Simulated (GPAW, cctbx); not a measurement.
## How far are the atoms of (PbSe)1(SnSe)1 from free atoms?

Question: by how much does bonding change the X-ray structure factors of (PbSe)1(SnSe)1, and what does a routine refinement make of it?

The cell is a (PbSe)1(SnSe)1 superlattice along [001] of the rock-salt type, started at the mean lattice constant and relaxed freely, with no substrate. All numbers below are calculated.

### 1. Relax the structure

The density hangs on the geometry, so cell and atoms are relaxed first, with the symmetry held. The cutoff is set higher than for the density because stress converges slowly with plane waves.

Settings: GPAW 26.7.0, PBE, 570 eV, 5×5×4 k-points (along the axes of the calculation cell), Fermi–Dirac width 0.05 eV, BFGS to 0.03 eV/Å.

```text
cell
1.0
     4.341635636    0.000000000    0.000000000
     0.000000000    4.341635636    0.000000000
     0.000000000    0.000000000    6.140000000
Pb Se Sn
1 2 1
Direct
0.000000000 0.000000000 0.000000000
0.500000000 0.500000000 0.000000000
0.000000000 0.000000000 0.500000000
0.500000000 0.500000000 0.500000000
```

```console
$ OMP_NUM_THREADS=1 mpirun -n 4 gpaw python run.py > gpaw.log
```

```text
BFGS:    0      -16.797950        0.065093
BFGS:    1      -16.798121        0.060192
BFGS:    2      -16.799070        0.008158
cell  4.3272 4.3272 6.1603  90.00 90.00 90.00
volume 115.351 A^3, largest force 0.000 eV/A, largest stress 0.05 GPa
```

After 2 steps the volume has changed by -0.3 % and the energy by -0.001 eV; the largest stress left is 0.05 GPa. It took 49 s on 4 cores of Arm Neoverse N1 (shared host), peak memory 0.88 GiB.

Relaxed structure: P4/mmm (no. 123), a = 4.3272 Å, b = 4.3272 Å, c = 6.1603 Å, α = 90.00°, β = 90.00°, γ = 90.00°.

| atom | mult. | x | y | z |
| --- | --- | --- | --- | --- |
| Pb1 | 1 | 0 | 0 | 0 |
| Sn1 | 1 | 1/2 | 1/2 | 1/2 |
| Se1 | 1 | 1/2 | 1/2 | 0 |
| Se2 | 1 | 0 | 0 | 1/2 |

### 2. The all-electron density

X-rays see the whole electron density, so the PAW density is rebuilt with its core regions. Subtracting spherical free atoms from the same code cancels the cores and leaves the deformation density Δρ, the part due to bonding.

Settings: PBE, 450 eV, 6×6×4 k-points (along the axes of the calculation cell), Fermi–Dirac width 0.05 eV; primitive cell of 4 atoms.

```console
$ OMP_NUM_THREADS=1 mpirun -n 4 gpaw python run.py > gpaw.log
```

```text
|iter:   1|       0s |  -17.156506 | -0.15 |       |
|iter:   2|       2s |  -17.054657 | -1.98 | -1.25 |
|iter:   3|       4s |  -16.723121 | -1.73 | -1.30 |
...
|iter:   7|      13s |  -16.727126c| -6.24 | -3.46 |
|iter:   8|      15s |  -16.727127c| -7.07 | -3.89 |
|iter:   9|      17s |  -16.727127c| -7.91c| -4.46c|
```

```text
grid (48, 48, 64)  electrons 200.000  moved by bonding 0.725 e
deformation density beyond 0.5 A of the nuclei: max 0.046, min -0.031 e/A^3
atom        x       y       z   Voronoi charge  moment
Pb1    0.0000  0.0000  0.0000      0.297       0.00
Sn2    0.5000  0.5000  0.5000      0.262       0.00
Se3    0.5000  0.5000  0.0000     -0.288       0.00
Se4    0.0000  0.0000  0.5000     -0.271       0.00
mean inner potential of superposed free atoms 15.972 V
total magnetic moment 0.000 muB
```

Deformation density in a plane through the shortest contact of the Pb atom at the origin, in 0.01 e/Å³ (clipped at ±99); x from -1.6 to 4.7 Å, y from 2.4 down to -2.4 Å:

```text
  0   2   3   1   1   2   3   2   0  -2  -1   3   1  -3  -1   1
 -1   1   2   4   4   3   2   0  -1  -2  -1  -1  -1  -2  -1   0
 -1   0   1   2   3   2   0   0  -1   0   1   2   1   0  -1  -1
  0  -1  -1   0   0  -1  -1  -1   0   1   3   4   3   2   0  -1
  1  -1  -2  -1   0  -2  -2  -1   1   2   3   3   3   3   2   0
  2  -1  -1   1   .   2  -2   0   3   3   0   .  -1   2   3   1
  3   0   1   .   .   3  -1   1   4   4  -1   .   .   2   4   2
  2  -1  -1   1   .   2  -2   0   3   3   0   .  -1   2   3   1
  1  -1  -2  -1   0  -2  -2  -1   1   2   3   3   3   3   2   0
  0  -1  -1   0   0  -1  -1  -1   0   1   3   4   3   2   0  -1
 -1   0   1   2   3   2   0   0  -1   0   1   2   1   0  -1  -1
 -1   1   2   4   4   3   2   0  -1  -2  -1  -1  -1  -2  -1   0
  0   2   3   1   1   2   3   2   0  -2  -1   3   1  -3  -1   1
```

Atoms in or within 0.15 Å of the plane: Pb (0.0, 0.0), Se (3.1, 0.0) Å. Dots mark points within about 0.45 Å of a nucleus; large values next to them are atomic features.

Se gains most (-0.28 e) and Pb loses most (+0.30 e), in averages over each element's sites; Se is the most electronegative element, but the order of the others doesn't follow electronegativity. Such charges fall far short of formal ones, since overlapping free atoms already put density on their neighbours. Along the shortest contact from the Pb atom at the map's origin, Pb–Se at 3.06 Å, Δρ is +0.03 e/Å³ at the midpoint and highest, +0.04, 1.96 Å from Pb (points within 0.5 Å of a nucleus left out): little piles up between the atoms. At the midpoints of other shortest contacts it is +0.03 (Sn–Se, 3.06 Å) e/Å³. Point values carry grid noise of about 0.01 e/Å³. The run needed 9 iterations, 30 s.

### 3. From the density to structure factors

The Fourier components of Δρ, added to those of the free atoms, give the static X-ray structure factors; the Mott–Bethe relation turns them into the Fourier components V of the potential that fast electrons feel.

```text
static structure factors of the conventional cell: F in electrons, V (Mott-Bethe) in volts
   h  k  l      d  |F| table  |F| free   |F| DFT   change   |V| free  |V| DFT  change %
   0  0  1  6.1603    31.508    31.424    31.424   -0.001     0.868    0.869      0.1
   1  0  0  4.3272    30.993    30.903    30.890   -0.014     0.816    0.826      1.2
   1  0  1  3.5409    59.052    58.991    58.624   -0.367     2.495    2.678      7.3
   0  0  2  3.0802   172.393   172.396   172.617    0.221    10.406   10.323     -0.8
   1  1  0  3.0598   172.140   172.144   172.345    0.202    10.363   10.288     -0.7
   1  1  1  2.7404    29.629    29.590    29.608    0.019     0.719    0.714     -0.8
   1  0  2  2.5094    29.247    29.219    29.225    0.006     0.696    0.694     -0.2
   1  1  2  2.1708   157.115   157.097   157.015   -0.082     8.033    8.049      0.2
   2  0  0  2.1636   156.953   156.934   156.843   -0.091     8.011    8.028      0.2
   0  0  3  2.0534    28.217    28.213    28.255    0.042     0.634    0.627     -1.1
   2  0  1  2.0414    28.183    28.180    28.193    0.012     0.632    0.630     -0.3
   2  1  0  1.9352    27.870    27.872    27.903    0.031     0.614    0.610     -0.7
   1  0  3  1.8552    51.776    51.780    51.986    0.206     1.671    1.643     -1.7
   2  1  1  1.8462    51.696    51.701    51.898    0.197     1.666    1.639     -1.6
```

The largest X-ray change is -0.37 e on 101, 0.6 % of |F|. For electrons V goes as (Z − F)/g², so a change of F counts against Z − F, which is small at low angle and wherever the atoms' terms cancel: |V| of 101 moves by +7.3 % (2.50 to 2.68 V) against -0.6 % in |F|. The last three rows still change by up to 0.21 e; the table stops while the angles are still low. The tabulated Hartree–Fock atoms differ from the free DFT atoms by up to 0.09 e, so the choice of reference atom matters too.

### 4. What a spherical-atom refinement makes of it

Routine crystallography fits spherical atoms. To see the bias, intensities are simulated from tabulated atoms plus the DFT change ΔF, so that bonding alone can misfit (5342 reflections of the full sphere, merged to the counts below, to 0.45 Å, 0.5 % proportional noise plus counting noise, assumed isotropic U as listed, Δρ smeared by the mean U) and refined with cctbx over different ranges.

```
                    range  data      R1  GooF  U Pb1 (true 0.0047)  U Sn1 (true 0.0058)  U Se1 (true 0.0067)  U Se2 (true 0.0067)  largest shift (Å)  Δρ max, min (e/Å³)
                 all data   449  0.0027  0.89               0.0047               0.0058               0.0067               0.0067             0.0000         0.45, -0.39
 low resolution, d > 0.84    87  0.0023  1.06               0.0047               0.0058               0.0067               0.0067             0.0000         0.22, -0.15
     high order, d < 0.75   335  0.0030  0.85               0.0047               0.0058               0.0067               0.0067             0.0000         0.27, -0.31
occupancies free, d > 0.7   138  0.0021  0.93               0.0047               0.0059               0.0066               0.0067             0.0000         0.17, -0.19
```

With all data GooF is 0.89, so at this noise the bonding hardly shows; the top residual peak lies 0.47 Å from Sn and 2.59 Å from Se. No U is off by more than 3 s.u. at low resolution. Symmetry fixes every coordinate, so the shifts are zero by construction. With Pb1 held at 1 and the scale free, the other occupancies refine to Sn1 1.002(0.001), Se1 0.998(0.001) and Se2 0.999(0.001), within three s.u. of full.

### 5. Answer

Bonding moves 0.72 e in the primitive cell of (PbSe)1(SnSe)1 and changes the structure factors of the conventional cell in the table above by at most 0.37 e (101, 0.6 %). The shortest bond, Pb–Se, has Δρ = +0.03 e/Å³ at its midpoint. With all data GooF is 0.89, so at this noise the bonding hardly shows. Limits: static density, frozen cores, no spin–orbit coupling.

[Outputs are excerpts: Python notices, other lines and further rows are left out; steps that failed or that the build refused (PBEsol, TPSS) are not shown.]

[Logs are printed without paths, hosts, clocks, repeated set-up lines and the standing remarks that a program may print on its own settings, such as how far it seeks lower states.]
